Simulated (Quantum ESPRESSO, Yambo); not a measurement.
# SnTe (puckered monolayer (GeS type)): G0W0 with Yambo, start to end, part 3 of 3

Wanted: ground state, empty states, screening and self-energy for SnTe (puckered monolayer (GeS type)).

Quantum ESPRESSO 7.5 and Yambo 5.3.0; PBE and many-body steps on it, plane waves. Known limits of the many-body steps: not at the basis limit; no spin-orbit coupling.

So far. Step 3 (Bands along the symmetry lines): The gap is 0.796 eV, −0.089 eV from the run before at this level. Step 4 (Empty states on the mesh, 4×4×1 mesh, 134 bands): On this mesh the gap is 1.445 eV. The earlier step found 0.885 eV, so this mesh misses an edge.

**6. Screening and self-energy, 4×4×1 mesh, 134 bands, screening to 88.4 eV**

Now the one-shot GW correction: screening in the RPA, then the self-energy of the levels asked for.

This step: G0W0 on PBE, plane waves, norm-conserving pseudopotentials.

Contents of gw1.in:

```
HF_and_locXC
gw0
dyson
ppa
em1d
rim_cut
rim_w
RandQpts= 3000000
RandGvec= 100 RL
CUTGeo= "slab z"
RandGvecW= 9 RL
EXXRLvcs= 88 Ry
VXCRLvcs= 352 Ry
Chimod= "HARTREE"
% BndsRnXp
 1 | 134 |
%
NGsBlkXp= 6.5 Ry
% LongDrXp
 1 | 1 | 0 |
%
% GbndRnge
 1 | 134 |
%
DysSolver= "n"
ExtendOut
PPAPntXp= 27.21138 eV
% QPkrange
 7 | 7 | 45 | 48 |
 3 | 3 | 45 | 48 |
 1 | 1 | 45 | 48 |
%
```

Command:

```sh
$ OMP_NUM_THREADS=2 mpirun -n 2 yambo -F gw1.in -J gw1 -C gw1 > gw1.log
```

The log of the run:

```text
 Yambo, version 5.3.0

 [02] CORE Variables Setup
 =========================

  [... cell, symmetries and grids as in the set-up ...]

  [02.05] Energies & Occupations
  ==============================

  [X] === General ===
  [X] Electronic Temperature                        :  0.000000  0.000000 [eV K]
  [X] Bosonic    Temperature                        :  0.000000  0.000000 [eV K]
  [X] Finite Temperature mode                       : no
  [X] El. density                                   :  0.29382E+24 [cm-3]
  [X] Fermi Level                                   :  1.552757 [eV]

  [X] === Gaps and Widths ===
  [X] Conduction Band Min                           :  1.444995 [eV]
  [X] Valence Band Max                              :  0.000000 [eV]
  [X] Filled Bands                                  :   46
  [X] Empty Bands                                   :   47  134
  [X] Direct Gap                                    :  1.507537 [eV]
  [X] Direct Gap localized at k                     :   7
  [X] Indirect Gap                                  :  1.444995 [eV]
  [X] Indirect Gap between kpts                     :   7   3
  [X] Last valence band width                       :  1.514044 [eV]
  [X] 1st conduction band width                     :  1.556839 [eV]

 [03] Transferred momenta grid and indexing
 ==========================================

 IBZ Q-points                                      :   9
 BZ  Q-points                                      :  16

 K/Q-points units:
 rlu = crystal or reduced units; cc = cartesian coordinates; iku = interal k-units

 Q [1]          [rlu]:  0.000000  0.000000  0.000000
 Q [2]          [rlu]:  0.000000  0.250000  0.000000
 Q [3]          [rlu]:  0.000000 -0.500000  0.000000
 Q [4]          [rlu]:  0.250000  0.000000  0.000000
 Q [5]          [rlu]:  0.250000  0.250000  0.000000
 Q [6]          [rlu]:  0.250000 -0.500000  0.000000
 Q [7]          [rlu]: -0.500000  0.000000  0.000000
 Q [8]          [rlu]: -0.500000  0.250000  0.000000
 Q [9]          [rlu]: -0.500000 -0.500000  0.000000

 [04] Coloumb potential Random Integration (RIM)
 ===============================================

 Performing RIM of v_slab

  [04.01] RIM initialization
  ==========================

  * Diagonal components only detected *

  8 x (sBL volume)        :  0.058695 [a.u.]
  sBZ random points       :  3000000
  Points outside the sBZ  :  24001885
  RL volume               :  0.117390 [a.u.]
  Integrated volume       :  0.117381 [a.u.]

  [04.02] RIM integrals
  =====================

  Gamma point sphere radius             :  0.045904 [a.u.]
  Points outside the sphere             :  2398726
  [Int_sBZ(q=0) 1/q^2]*(Vol_sBZ)^(-1/3) =:  7.541719
                                 should be <:  7.795600

  Summary of Coulomb integrals for non-metallic bands |Q|[au] RIM/Bare

  Q [1] 0.100000E-4 0.967433 * Q [4] 0.180835 1.023651
  Q [2] 0.183037 1.030933 * Q [5] 0.257302 1.054942
  Q [7] 0.361671 1.032249 * Q [3] 0.366075 1.034163
  Q [8] 0.405350 1.029966 * Q [6] 0.408304 1.030978
  Q [9] 0.514603 1.021099
  Non-periodic chartesian directions : none
  Optical renormalization            :  28.34589 [au]
  Polarizability dimension           : length

 [05] Coloumb potential CutOffslab
 =================================

 Cut directionsZ
 Slab Cutoff:Z
 Symmetry test passed : yes

 [06] Dipoles
 ============

  [06.01] Setup: observables and procedures
  =========================================

  [WARNING] [x,Vnl] slows the Dipoles computation. To neglect it rename the ns.kb_pp file

 [07] Dynamic Dielectric Matrix (PPA)
 ====================================

 [WR./gw1//ndb.pp]---------------------------------------------------------------
  Brillouin Zone Q/K grids (IBZ/BZ)                :   9  16   9  16
  RL vectors                                       :   34521 [WF]
  Coulomb cutoff potential                         : slab z
  Electronic Temperature                           :  0.000000 [K]
  Bosonic    Temperature                           :  0.000000 [K]
  PPA    diel. fun.  energies                      : Perdew, Burke & Ernzerhof(X)+Perdew, Burke & Ernzerhof(C)
  wavefunctions                                    : Perdew, Burke & Ernzerhof(X)+Perdew, Burke & Ernzerhof(C)
  Global Gauge                                     : length
  X matrix size                                    :   543
  X band range                                     :    1  134
  X e/h energy range                               : -1.000000 -1.000000 [eV]
  X Time ordering                                  : R
  X Hxc Kernel                                     : HARTREE
  X Drude frequency                                :  0.000000  0.000000
  X poles                                          :  100.0000 [o/o]
  RL vectors in the sum                            :   34521
  [r,Vnl] included                                 : yes
  Field direction                                  :  0.707107E-5  0.707107E-5   0.00000
  BZ energy Double Grid                            : no
  BZ energy DbGd points                            : 0
  BZ Q point size factor                           : -1.000000
  X Optical Averaged directions                    : none

 [08] Local Exchange-Correlation + Non-Local Fock
 ================================================

 [VXC] Plane waves :  235645
 [EXS] Plane waves :  29465

 QP @ state[ 1 ] K range:  1  1
 QP @ state[ 1 ] b range:   45   48
 QP @ state[ 2 ] K range:  3  3
 QP @ state[ 2 ] b range:   45   48
 QP @ state[ 3 ] K range:   7   7
 QP @ state[ 3 ] b range:   45   48

 [xc] Functional : Perdew, Burke & Ernzerhof(X)+Perdew, Burke & Ernzerhof(C)
 [xc] LIBXC used to calculate xc functional
  PP Number of Atomic Species                      :  2
  NLCC RL compoments                               :  235645
  PP Number of Atomic Species                      :  2
  NLCC RL compoments                               :  235645

 [xc] E_xc :  -76.39638 [Ha]
      E_xc :  -152.7928 [Ry]

  Local XC kind (lXC) : Perdew, Burke & Ernzerhof(X)+Perdew, Burke & Ernzerhof(C)
  Non-Local XC kind (nlXC) : Hartree-Fock

  Corrections @ K [1] :  [eV]
 <45|nlXC|45> = -14.06551 -0.97921E-17 <45|lXC|45> = -12.04170  0.000000
 <46|nlXC|46> = -13.88606 -0.60854E-17 <46|lXC|46> = -12.12379 -0.29503E-17
 <47|nlXC|47> = -5.482932 -0.42098E-17 <47|lXC|47> = -8.884267  0.18882E-15
 <48|nlXC|48> = -5.044663 -0.22703E-17 <48|lXC|48> = -8.685883 -0.37763E-15

  Corrections @ K [3] :  [eV]
 <45|nlXC|45> = -12.28866 -0.50713E-17 <45|lXC|45> = -11.84885  0.23602E-16
 <46|nlXC|46> = -12.28857 -0.31212E-17 <46|lXC|46> = -11.84878 -0.47204E-16
 <47|nlXC|47> = -8.218522 -0.73133E-17 <47|lXC|47> = -11.16806 -0.14161E-15
 <48|nlXC|48> = -8.218318 -0.24272E-17 <48|lXC|48> = -11.16790  0.000000

  Corrections @ K [7] :  [eV]
 <45|nlXC|45> = -12.24692 -0.30946E-17 <45|lXC|45> = -11.91386  0.000000
 <46|nlXC|46> = -12.24685 -0.24958E-17 <46|lXC|46> = -11.91382 -0.11801E-15
 <47|nlXC|47> = -8.597090 -0.18686E-18 <47|lXC|47> = -11.50099 -0.35403E-16
 <48|nlXC|48> = -8.597014  0.19470E-17 <48|lXC|48> = -11.50093  0.000000

 [09] Dyson equation: Newton solver
 ==================================

  [09.01] RIM-W interpolation
  ===========================

  [WARNING] RIM-W works only for 2D semiconductors with slab cutoff
  Found compatible q grid: 2D
  q_min[ 1 ]:  0.250000  0.000000  0.000000 [rlu]
   0.250000  0.000000  0.000000 [iku]
  q_min[ 2 ]:  0.000000  0.250000  0.000000 [rlu]
   0.000000  0.250000  0.000000 [iku]
  G-vectors :   9
  G-vectors loaded:   95
  Number of interpolated frequencies:  2

  Evaluating coefficients q = 0
  Evaluating coefficients q = 0

  [09.02] RIM-W integrals
  =======================

  8 x (sBL volume)        :  0.058695 [a.u.]
  sBZ random points       :  3000000
  Points outside the sBZ  :  24001885
  RL volume               :  0.117390 [a.u.]
  Integrated volume       :  0.117381 [a.u.]

  [09.03] RIM integrals
  =====================

  Comparison between head Wc = W - v averages: < Wc > [au] RIM-W/RIM

   < -Wc [Q = 1] > 0.522385E-1 0.126014E-3 * < -Wc [Q = 2] > 0.007094 0.006921
   < -Wc [Q = 3] > 0.001255 0.001225 * < -Wc [Q = 4] > 0.007233 0.007068
   < -Wc [Q = 5] > 0.003138 0.002957 * < -Wc [Q = 6] > 0.921867E-3 0.900748E-3
   < -Wc [Q = 7] > 0.001291 0.001261 * < -Wc [Q = 8] > 0.938119E-3 0.916811E-3
   < -Wc [Q = 9] > 0.470859E-3 0.459547E-3

  Comparison between head Wc = W - v averages: < Wc > [au] RIM-W/RIM

   < -Wc [G = 1,G`=0] > 0.522385E-1 0.126014E-3 * < -Wc [G = 2,G`=0] >-0.001891 0.000000
   < -Wc [G = 3,G`=0] >-0.001891 0.000000 * < -Wc [G = 4,G`=0] >-0.494165E-4  0.00000
   < -Wc [G = 5,G`=0] >-0.494165E-4  0.00000 * < -Wc [G = 6,G`=0] > 0.177998E-3  0.00000
   < -Wc [G = 7,G`=0] > 0.177999E-3  0.00000 * < -Wc [G = 8,G`=0] >-0.32589E-10  0.0000
   < -Wc [G = 9,G`=0] >-0.16906E-09  0.0000

 [10] G0W0 (W PPA)
 =================

 [  GW  ] Bands range     :    1  134
 [GW/PPA] G damping       :  0.100000 [eV]

 QP @ state[ 1 ] K range:  1  1
 QP @ state[ 1 ] b range:   45   48
 QP @ state[ 2 ] K range:  3  3
 QP @ state[ 2 ] b range:   45   48
 QP @ state[ 3 ] K range:   7   7
 QP @ state[ 3 ] b range:   45   48

  Sc/G bands                                       :    1  134
  Sc/G damping                                     :  0.100000 ev
  Sc bands terminator                              : no
  Sx RL components                                 :  29465

  QP @ state[ 1 ] K range                          :  1  1
  QP @ state[ 1 ] b range                          :   45   48
  QP @ state[ 2 ] K range                          :  3  3
  QP @ state[ 2 ] b range                          :   45   48
  QP @ state[ 3 ] K range                          :   7   7
  QP @ state[ 3 ] b range                          :   45   48
  GF energies kind                                 : Perdew, Burke & Ernzerhof(X)+Perdew, Burke & Ernzerhof(C)
  GF WF`s kind                                     : Perdew, Burke & Ernzerhof(X)+Perdew, Burke & Ernzerhof(C)
  Xs energies kind                                 : Perdew, Burke & Ernzerhof(X)+Perdew, Burke & Ernzerhof(C)
  Xs WF`s kind                                     : Perdew, Burke & Ernzerhof(X)+Perdew, Burke & Ernzerhof(C)

 [14] Game Over & Game summary
```

This step gave:

| Item | Value |
| --- | --- |
| G0W0 gap on the points computed | 1.908 eV |
| starting gap on the mesh | 1.445 eV |
| k of the valence top | -0.5, 0, 0 |
| k of the conduction bottom | 0, -0.5, 0 |
| least direct G0W0 gap on the computed points | 2.004 eV |
| Z at the valence top | 0.6839 |
| Z at the conduction bottom | 0.6786 |

The gap on the mesh goes from 1.44 eV to 1.91 eV, a correction of +0.46 eV. The start differs from the 0.88 eV found before because the two sample other k points.

Limits: finite bands, cutoff and mesh; no spin-orbit coupling. v1 is the top filled band, c1 the lowest empty one. The levels before and after the correction (eV, zero at the valence-band top of each column):

|  | conduction bottom | valence top |
| --- | --- | --- |
| Kohn-Sham | 1.45 | 0.00 |
| G0W0 | 1.91 | 0.00 |

|  | level | energy (eV) |
| --- | --- | --- |
| Kohn-Sham | (0 -0.5 0) v2-v1 | -0.080 |
| Kohn-Sham | (0 -0.5 0) c1-c2 | 1.445 |
| Kohn-Sham | (-0.5 0 0) v2-v1 | 0.000 |
| Kohn-Sham | (-0.5 0 0) c1-c2 | 1.508 |
| G0W0 | (0 -0.5 0) v2-v1 | -0.104 |
| G0W0 | (0 -0.5 0) c1-c2 | 1.908 |
| G0W0 | (-0.5 0 0) v2-v1 | 0.000 |
| G0W0 | (-0.5 0 0) c1-c2 | 2.004 |

**7. Where the time went**

Times are wall times on the hardware named with each run, good to a factor of about two.

| step | time | memory (GiB) |
| --- | --- | --- |
| ground state | 3.3 min | 1.9 |
| bands along the symmetry lines | 49 s | 1.2 |
| empty states on the mesh | 2 min | 1.9 |

**8. Summary of results**

```json
{
  "PBE gap": "0.80 eV, indirect (only 42 meV under the direct gap)",
  "G0W0 gap on the mesh": "1.91 eV",
  "G0W0 gap over the zone (rigid shift)": "1.26 eV",
  "GW settings": "4×4×1 mesh, 134 bands, screening to 88.4 eV, Godby-Needs plasmon pole",
  "known limits": "not at the basis limit; no spin-orbit coupling"
}
```

In words: G0W0 moves the gap on the mesh from 1.44 eV to 1.91 eV (+0.46 eV), with Z of 0.68 and 0.68 at the edges. The mesh misses the band edges by 0.65 eV in all; a rigid shift gives 1.26 eV for the zone. Only 3 of the mesh's irreducible points were corrected, so a valley elsewhere could overtake. The dearest step here is «screening and self-energy». Against experiment, by G0W0@PBE: the gap of 1.26 eV lies −0.41 eV from the measured 1.67 eV (electronic, 1.8 K, on graphene on 6H-SiC(0001), 2021). The computed sheet is free-standing; a substrate or cover screens it further and lowers both gap and binding, while the exciton line moves little. The calculation has static nuclei and no excitons; a measured gap holds zero-point and thermal motion, which mostly lowers it. With atoms this heavy the missing spin-orbit coupling can matter too. Bands and cutoff are finite, so the gap is not at the basis limit. The miss can reach some tenths of an eV and take either sign; the mesh is an error of its own. In the G0W0 run levels were corrected at 3 k points alone, so a gap called «on the mesh» is the least over those, and an edge elsewhere would be missed. A denser mesh or path gives a starting gap of 0.80 eV: the GW mesh misses a band edge, so its gaps are not the fundamental one.

[Paths, hosts, dates, memory and timing lines, banners, echoed tables and standing remarks are left out of the program output.]

[Logs are printed without paths, hosts, clocks, repeated set-up lines and the standing remarks that a program may print on its own settings, such as how far it seeks lower states.]

[Runs of the session that timed out or met a known fault of the program may be left out.]

[Hosts, paths, dates, database ids (printed as entryN), source tags and the programs' standing remarks are cut or masked in the printed files.]
